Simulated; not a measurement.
# SnO2 (Cassiterite, P4_2/mnm): zone-centre modes under pressure, part 3 of 4

Aim: how do the optical modes of SnO2 (Cassiterite, P4_2/mnm) move with volume?

DFT LDA, scalar-relativistic, plane waves, PAW; PAW set soft_1.

So far, mean high-frequency dielectric constant: step 4 (zone-centre response at rest) 4.54.

## 6. Zone-centre modes of the member: 1.06 times the volume at rest

The zone-centre modes follow for 1.06 times the volume at rest, with the response to a field.

input.yaml

```yaml
crystal:
  lattice:
    - [4.8373761256, 0.0, 0.0]
    - [0.0, 4.8373761256, 0.0]
    - [0.0, 0.0, 3.2183063105]
  atoms:
    - { symbol: O, position: [0.3074073476, 0.3074073476, 0.0] }
    - { symbol: O, position: [0.1925926524, 0.8074073476, 0.5] }
    - { symbol: O, position: [0.6925926524, 0.6925926524, 0.0] }
    - { symbol: O, position: [0.8074073476, 0.1925926524, 0.5] }
    - { symbol: Sn, position: [0.0, 0.0, 0.0] }
    - { symbol: Sn, position: [0.5, 0.5, 0.5] }
kpoints:
  mp_grid: { grid: [12, 12, 12] }
hamiltonian:
  xc: lda
  pseudopotentials: { kind: paw, paw: { folder: soft_1 }, xc_functional: pbe }
scf:
  occupations: { method: fixed }
output:
  eigenvalues: true
phonons:
  method: dfpt
  dielectric: true
  rigid_motions: translations
```

Launch:

```sh
$ dft run input.yaml --threads 8 --pin off --max-ram 16384MiB --backend cpu --events-out ev --progress --plain --runs-dir out
```

Numbers of over 12 decimals in the logs are rounded to 6 here.

The program printed:

```text
[...]
Crystal: 6 atoms, lattice volume = 75.309 Å³
Basis set: ecut = 420 eV, 1487 PW (Γ), exchange–correlation on 72×72×48 points (8 copies of the dense FFT grid, shifted against one another)
Bands: 32, of which v1, the nominal top of the filled ones, is band 26 counted from 1 (25 counted from 0)
Symmetry: 16 space group operations
k-points: 868 of 1728 (irreducible under 1 space group operation, time reversal used)
[...]
SCF iter   1: F=—  HF=-13981.004625 eV  |F-HF|=—  |Δ(HF+E_count)|=         —  Δρ=6.40e-2  dr2=2.21e0  ethr=3.10e-3  ⟨swp⟩=4.0  Hψ=108406  notcnv=0  defer=3464
[...]
SCF iter   9: F=-13980.398339 eV  HF=-13980.398339 eV  |F-HF|=3.46e-11  |Δ(HF+E_count)|=  3.20e-10  Δρ=3.57e-7  dr2=8.66e-11  ethr=1.00e-12  ⟨swp⟩=12.8  Hψ=206860  notcnv=0
SCF 1 converged in 9 iterations: F = -13980.398339 eV  dr2 = 8.66e-11
[...]
Bands: 27, of which v1, the nominal top of the filled ones, is band 26 counted from 1 (25 counted from 0)
k-points: 126 of 1728
[...]
Eigensolver: Dense (126 Hₖ)
SCF iter   1: F=—  HF=-13980.305521 eV  |F-HF|=—  |Δ(HF+E_count)|=         —  Δρ=4.49e-4  dr2=3.87e-5  ethr=1.00e-1
[...]
SCF iter   4: F=-13980.305511 eV  HF=-13980.305511 eV  |F-HF|=1.23e-8  |Δ(HF+E_count)|=   1.59e-7  Δρ=9.49e-6  dr2=9.16e-8  ethr=2.68e-9
SCF 1 converged in 4 iterations: F = -13980.305511 eV  dr2 = 9.16e-8
[...]
WARN: field response: ε∞ stands inside a basis, on 12×12×12 points; the force constants stand on the 12×12×12 k-mesh, whose period is 13.90 times the interband length at k = (0.0000, 0.0000, 0.0000), direct gap 0.610 eV, under 14: take them and everything formed from them as unconverged, and compare with a denser kpoints.mp_grid
SCF converged after 9 iterations
Free energy (F): -13980.398339 eV
[...]
Internal energy: -13980.398339 eV  (E = F + TS)
E sigma→0 (E₀):  -13980.398339 eV
Fermi energy:    8.429036 eV
[...]
--- Band table (eV; the first three rows and the last of 868) ---
  k-point 0: bands = [... 22 lower, 7.1692, 7.6619, 7.6619, 8.4290, 9.0390, 13.9543, 14.3408, 14.3408, ... 2 higher]
  k-point 1: bands = [... 22 lower, 6.8907, 7.6894, 7.6894, 8.3753, 9.5690, 14.0934, 14.6367, 14.6367, ... 2 higher]
  k-point 2: bands = [... 22 lower, 6.2738, 7.6789, 7.6789, 8.2173, 10.5855, 14.4006, 15.3904, 15.3904, ... 2 higher]
  k-point 867: bands = [... 22 lower, 7.4718, 7.4718, 7.6298, 7.6298, 12.6484, 12.6484, 16.7464, 16.7464, ... 2 higher]
[...]
ASR residual: 1.912e-4 → 0.000e0 eV/Å²; symmetrization residual: 3.532e-6 eV/Å²
  ASR residual per site (eV/Å²): 1.91e-4 1.91e-4 1.91e-4 1.91e-4 1.18e-4 1.18e-4
[...]
ε∞ (high-frequency dielectric tensor):
        4.846932     0.000000     0.000000
        0.000000     4.846932     0.000000
        0.000000     0.000000     5.104843
  ε⁰ (static dielectric tensor: ions relaxed, cell fixed):
       14.134364    -0.000000     0.000000
       -0.000000    14.134364    -0.000000
        0.000000    -0.000000    11.060293
  ε⁰ − ε∞ (ionic part):
        9.287432    -0.000000     0.000000
       -0.000000     9.287432    -0.000000
        0.000000    -0.000000     5.955450
[...]
Born effective charges Z* (e; rows j = field, columns β = displacement):
    site 0:
        -2.07318   -0.78779    0.00000
        -0.78779   -2.07318    0.00000
         0.00000    0.00000   -2.27416
    site 1:
        -2.07318    0.78779    0.00000
         0.78779   -2.07318    0.00000
         0.00000    0.00000   -2.27416
    site 2:
        -2.07318   -0.78779    0.00000
        -0.78779   -2.07318    0.00000
         0.00000    0.00000   -2.27416
    site 3:
        -2.07318    0.78779    0.00000
         0.78779   -2.07318    0.00000
         0.00000    0.00000   -2.27416
    site 4:
         4.14637    0.57267    0.00000
         0.57267    4.14637    0.00000
         0.00000    0.00000    4.54832
    site 5:
         4.14637   -0.57267    0.00000
        -0.57267    4.14637    0.00000
         0.00000    0.00000    4.54832
  Z* charge neutrality: 1.149e-2 e pre-enforcement
  solved inside a basis spanned on kpoints, on 12×12×12 k-points, its susceptibility summed on 12×12×16: ε∞ is read to err by 2.6e-2, Z* by 2.4e-2 e (field_mesh: kpoints solves on kpoints); Z* is corrected for what the basis lacks
  optical modes at Γ without the LO–TO term, one row a degenerate level:
      ω (cm⁻¹)  modes    IR ((D/Å)²/amu)
        139.20      1             0.0000
        143.30      1             0.0000
        229.67      2            17.2126
        249.70      2            10.8823
        336.26      1             0.0000
        424.38      1            37.8722
        428.08      2             0.0000
        513.98      1             0.0000
        522.16      2            42.2678
        564.60      1             0.0000
        683.41      1             0.0000
  optical modes at Γ + LO–TO along q̂ = [1.0000, 0.0000, 0.0000]:
      ω (cm⁻¹)  modes    IR ((D/Å)²/amu)
        139.20      1             0.0000
        143.30      1             0.0000
[...]
optical modes at Γ + LO–TO along q̂ = [0.0000, 1.0000, 0.0000]:
      ω (cm⁻¹)  modes    IR ((D/Å)²/amu)
[...]
683.41      1             0.0000
  optical modes at Γ + LO–TO along q̂ = [0.0000, 0.0000, 1.0000]:
      ω (cm⁻¹)  modes    IR ((D/Å)²/amu)
        139.20      1             0.0000
        143.30      1             0.0000
        229.67      2            17.2126
        249.70      2            10.8823
        336.26      1             0.0000
        428.08      2             0.0000
        513.98      1             0.0000
        522.16      2            42.2678
        564.60      1             0.0000
        624.67      1            37.8722
        683.41      1             0.0000
```

The job ended after 3.6 min (8 threads of Arm Neoverse V2, shared host; peak memory 7.7 GiB; 26 min of CPU time).

Numbers from this step:

| Property | Result |
| --- | --- |
| sum-rule residual before enforcement | 1.91e-4 eV/Å² |
| miss of the charge sum rule | 0.01149 e |
| estimated error of the dielectric tensor | 0.02552 |
| estimated error of the Born charges | 0.02371 e |
| highest optical mode at the zone centre (no LO-TO term) | 683.4 cm⁻¹ |
| lowest optical zone-centre mode | 139.2 cm⁻¹ |
| mean high-frequency dielectric constant | 4.933 |
| largest Born charge (third of the trace) | 4.280 e |
| mean static dielectric constant | 13.11 |
| top of the zone-centre spectrum with the field | 683.4 cm⁻¹ |

Without the LO-TO term. Patterns of degenerate modes are one choice out of their space. Modes at Γ, with each element's share of the kinetic energy:

```
mode  frequency (cm⁻¹)  symmetry  O %  Sn %
   1               0.0  acoustic   21    79
   2               0.0  acoustic   21    79
   3               0.0  acoustic   21    79
   4             139.2       B1g  100     0
   5             143.3       B1u    7    93
   6             229.7        Eu   74    26
   7             229.7        Eu   74    26
   8             249.7        Eu   13    87
   9             249.7        Eu   13    87
  10             336.3       A2g  100     0
  11             424.4       A2u   79    21
  12             428.1        Eg  100     0
  13             428.1        Eg  100     0
  14             514.0       B1u   93     7
  15             522.2        Eu   92     8
  16             522.2        Eu   92     8
  17             564.6       A1g  100     0
  18             683.4       B2g  100     0
```

Displacements in mode 4 (139.2 cm⁻¹), the largest set to 1:
```
O1  -1.00  1.00  0.00
O2   1.00  1.00  0.00
O3   1.00 -1.00  0.00
O4  -1.00 -1.00  0.00
Sn5  0.00  0.00  0.00
Sn6  0.00  0.00  0.00
```

Displacements in mode 11 (424.4 cm⁻¹), the largest set to 1:
```
O1   0.00  0.00  1.00
O2   0.00  0.00  1.00
O3   0.00  0.00  1.00
O4   0.00  0.00  1.00
Sn5  0.00  0.00 -0.27
Sn6  0.00  0.00 -0.27
```

Transverse modes. Infrared lines, with heights relative to the strongest:

```
position (cm⁻¹)  label  relative intensity
            139    B1g                 0.0
            143    B1u                 0.0
            230     Eu                  41
            250     Eu                  26
            336    A2g                 0.0
            424    A2u                  90
            428     Eg                 0.0
            514    B1u                 0.0
            522     Eu                 100
            565    A1g                 0.0
            683    B2g                 0.0
```

Without the LO-TO term the lowest optical mode is real, 139 cm⁻¹, and the highest lies at 683.4 cm⁻¹.

The log warns of the k mesh: “the force constants stand on the 12×12×12 k-mesh, whose period is 13.90 times the interband length at k = (0.0000, 0.0000, 0.0000), direct gap 0.610 eV, under 14: take them and everything formed from them as unconverged”. So the frequencies of this run count as unconverged too.

## 7. A member of the series: 0.9 times the volume at rest

The cell is set to 0.9 times the volume at rest, and shape and atoms relax at that volume.

input.yaml

```yaml
crystal:
  lattice:
    - [4.5293499187, 0.0, 0.0]
    - [0.0, 4.5293499187, 0.0]
    - [0.0, 0.0, 3.1168219031]
  atoms:
    - { symbol: O, position: [0.3053268758, 0.3053268758, 0.0] }
    - { symbol: O, position: [0.1946731242, 0.8053268758, 0.5] }
    - { symbol: O, position: [0.6946731242, 0.6946731242, 0.0] }
    - { symbol: O, position: [0.8053268758, 0.1946731242, 0.5] }
    - { symbol: Sn, position: [0.0, 0.0, 0.0] }
    - { symbol: Sn, position: [0.5, 0.5, 0.5] }
kpoints:
  mp_grid: { grid: [12, 12, 12] }
hamiltonian:
  xc: lda
  pseudopotentials: { kind: paw, paw: { folder: soft_1 }, xc_functional: pbe }
scf:
  occupations: { method: gaussian, width: 0.02 }
output:
  forces: true
  stress: true
  eigenvalues: true
relax:
  adjacent_minimum: "off"
  f_tol: 0.001
  max_steps: 60
  cell: { stress_tol: 0.01, fix: [volume] }
```

The program printed:

```text
[...]
Crystal: 6 atoms, lattice volume = 63.942 Å³
Basis set: ecut = 420 eV, 1227 PW (Γ)
Bands: 32, of which v1, the nominal top of the filled ones, is band 26 counted from 1 (25 counted from 0)
Symmetry: 16 space group operations
[...]
k-points: 196 of 1728
[...]
cell:  # Å, volume = 63.9416 Å³
    - [4.522218, 0, 0]
    - [0, 4.522218, 0]
    - [0, 0, 3.126660]
  atoms:
    - { symbol: O, position: [0.305300, 0.305300, 0] }
    - { symbol: O, position: [0.194700, 0.805300, 0.500000] }
    - { symbol: O, position: [0.694700, 0.694700, 0] }
    - { symbol: O, position: [0.805300, 0.194700, 0.500000] }
    - { symbol: Sn, position: [0, 0, 0] }
    - { symbol: Sn, position: [0.5, 0.5, 0.500000] }
[key lines of the parts left out:]
SCF converged after 6 iterations
Free energy (F): -13979.983769 eV
Fermi energy:    12.199994 eV
P = ⅓ Tr σ = 27.8942 GPa (278.942 kbar)
```

Elapsed: 12 s, on 8 threads; peak memory 0.63 GiB.

The steps of the relaxation:

```
step  energy less that of the first step (eV)  largest force component (eV/Å)  pressure (GPa)  volume (Å³)
   1                                   0.0000                          0.0393           28.11        63.94
   2                                  -0.0008                          0.0323           27.96        63.94
   3                                  -0.0010                          0.0080           27.89        63.94
   4                                  -0.0010                          0.0000           27.89        63.94
  5*                                  -0.0009                          0.0000           27.89        63.94
```

Relaxation steps marked * repeat the geometry before them on a plane-wave basis chosen anew for their cell, so energy and pressure can jump there.

The run keeps the 16 symmetry operations that it works with, so distortions that break them were not tested.

```
conventional cell, symmetrised  before  after  change
                         a (Å)   4.529  4.522  -0.2 %
                         b (Å)   4.529  4.522  -0.2 %
                         c (Å)   3.117  3.127  +0.3 %
              volume (Å³/atom)   10.66  10.66  -0.0 %
```

The relaxed structure:

```xyz
6
Lattice="4.5222 0.0000 0.0000 0.0000 4.5222 0.0000 0.0000 0.0000 3.1267" Properties=species:S:1:pos:R:3 pbc="T T T"
O     1.3806    1.3806    0.0000
O     0.8805    3.6417    1.5633
O     3.1416    3.1416    0.0000
O     3.6417    0.8805    1.5633
Sn    0.0000    0.0000    0.0000
Sn    2.2611    2.2611    1.5633
```

Numbers from this step:

```yaml
pressure: 27.89 GPa
gap_on_the_k_mesh: 2.439 eV
volume_per_atom: 10.66 Å³
```

The largest force component left is 6.3e-4 meV/Å, at a pressure of 27.89 GPa.

## 8. Zone-centre modes of the member: 0.9 times the volume at rest

The zone-centre modes follow for 0.9 times the volume at rest, with the response to a field.

input.yaml

```yaml
crystal:
  lattice:
    - [4.5222184082, 0.0, 0.0]
    - [0.0, 4.5222184082, 0.0]
    - [0.0, 0.0, 3.1266600722]
  atoms:
    - { symbol: O, position: [0.3052997979, 0.3052997979, 0.0] }
    - { symbol: O, position: [0.1947002021, 0.8052997979, 0.5] }
    - { symbol: O, position: [0.6947002021, 0.6947002021, 0.0] }
    - { symbol: O, position: [0.8052997979, 0.1947002021, 0.5] }
    - { symbol: Sn, position: [0.0, 0.0, 0.0] }
    - { symbol: Sn, position: [0.5, 0.5, 0.5] }
kpoints:
  mp_grid: { grid: [12, 12, 12] }
hamiltonian:
  xc: lda
  pseudopotentials: { kind: paw, paw: { folder: soft_1 }, xc_functional: pbe }
scf:
  occupations: { method: fixed }
output:
  eigenvalues: true
phonons:
  method: dfpt
  dielectric: true
  rigid_motions: translations
```

The program printed:

```text
[...]
Crystal: 6 atoms, lattice volume = 63.942 Å³
Basis set: ecut = 420 eV, 1227 PW (Γ), exchange–correlation on 64×64×48 points (8 copies of the dense FFT grid, shifted against one another)
Bands: 32, of which v1, the nominal top of the filled ones, is band 26 counted from 1 (25 counted from 0)
Symmetry: 16 space group operations
k-points: 868 of 1728 (irreducible under 1 space group operation, time reversal used)
[...]
ω (cm⁻¹)  modes    IR ((D/Å)²/amu)
[...]
optical modes at Γ + LO–TO along q̂ = [0.0000, 1.0000, 0.0000]:
      ω (cm⁻¹)  modes    IR ((D/Å)²/amu)
[...]
optical modes at Γ + LO–TO along q̂ = [0.0000, 0.0000, 1.0000]:
      ω (cm⁻¹)  modes    IR ((D/Å)²/amu)
[...]
741.57      2            43.5446
        754.65      1             0.0000
        758.68      1            37.1999
        894.06      1             0.0000
[key lines of the parts left out:]
SCF converged after 9 iterations
Free energy (F): -13979.983773 eV
Fermi energy:    10.980490 eV
```

It took 3.1 min on 8 threads; peak memory 6.7 GiB.

This step gave:

```yaml
sum_rule_residual_before_enforcement: 8.61e-5 eV/Å²
miss_of_the_charge_sum_rule: 0.006253 e
estimated_error_of_the_dielectric_tensor: 0.01563
estimated_error_of_the_born_charges: 0.01689 e
highest_optical_mode_at_the_zone_centre_no_lo_to_term: 894.1 cm⁻¹
lowest_optical_zone_centre_mode: -119.3 cm⁻¹
mean_high_frequency_dielectric_constant: 4.094
largest_born_charge_third_of_the_trace: 4.206 e
top_of_the_zone_centre_spectrum_with_the_field: 894.1 cm⁻¹
```

Without the LO-TO term. Patterns of degenerate modes are one choice out of their space. Modes at Γ, with each element's share of the kinetic energy (negative means imaginary):

```
mode  frequency (cm⁻¹)  symmetry  O %  Sn %
   1            -119.3       B1g  100     0
   2               0.0  acoustic   21    79
   3               0.0  acoustic   21    79
   4               0.0  acoustic   21    79
   5             146.8       B1u   11    89
   6             196.7        Eu   82    18
   7             196.7        Eu   82    18
   8             319.9        Eu    5    95
   9             319.9        Eu    5    95
  10             364.8       A2g  100     0
  11             538.7       A2u   79    21
  12             544.0        Eg  100     0
  13             544.0        Eg  100     0
  14             652.6       B1u   89    11
  15             741.6        Eu   91     9
  16             741.6        Eu   91     9
  17             754.6       A1g  100     0
  18             894.1       B2g  100     0
```

Displacements in mode 1 (-119.3 cm⁻¹), the largest set to 1:
```
O1  -1.00  1.00  0.00
O2   1.00  1.00  0.00
O3   1.00 -1.00  0.00
O4  -1.00 -1.00  0.00
Sn5  0.00  0.00  0.00
Sn6  0.00  0.00  0.00
```

Displacements in mode 10 (364.8 cm⁻¹), the largest set to 1:
```
O1   1.00 -1.00  0.00
O2   1.00  1.00  0.00
O3  -1.00  1.00  0.00
O4  -1.00 -1.00  0.00
Sn5  0.00  0.00  0.00
Sn6  0.00  0.00  0.00
```

Transverse modes; imaginary modes are left out. Infrared lines, with heights relative to the strongest:

```
position (cm⁻¹)  label  relative intensity
            147    B1u                 0.0
            197     Eu                  47
            320     Eu                 2.4
            365    A2g                 0.0
            539    A2u                  85
            544     Eg                 0.0
            653    B1u                 0.0
            742     Eu                 100
            755    A1g                 0.0
            894    B2g                 0.0
```

Without the LO-TO term the lowest optical mode is imaginary, 119.3i cm⁻¹, so the energy falls along it, and the highest lies at 894.1 cm⁻¹.

For the mean high-frequency dielectric constant, step 4 gave 4.54; this run, with volume ratio 0.9, gives 4.09 (-10 %).

(Part 3 of 4 ends here.)

[Logs are printed without paths, hosts, clocks, repeated set-up lines and the standing remarks that a program may print on its own settings, such as how far it seeks lower states.]

[Hosts, paths, dates, database ids (printed as entryN), source tags and the programs' standing remarks are cut or masked in the printed files.]
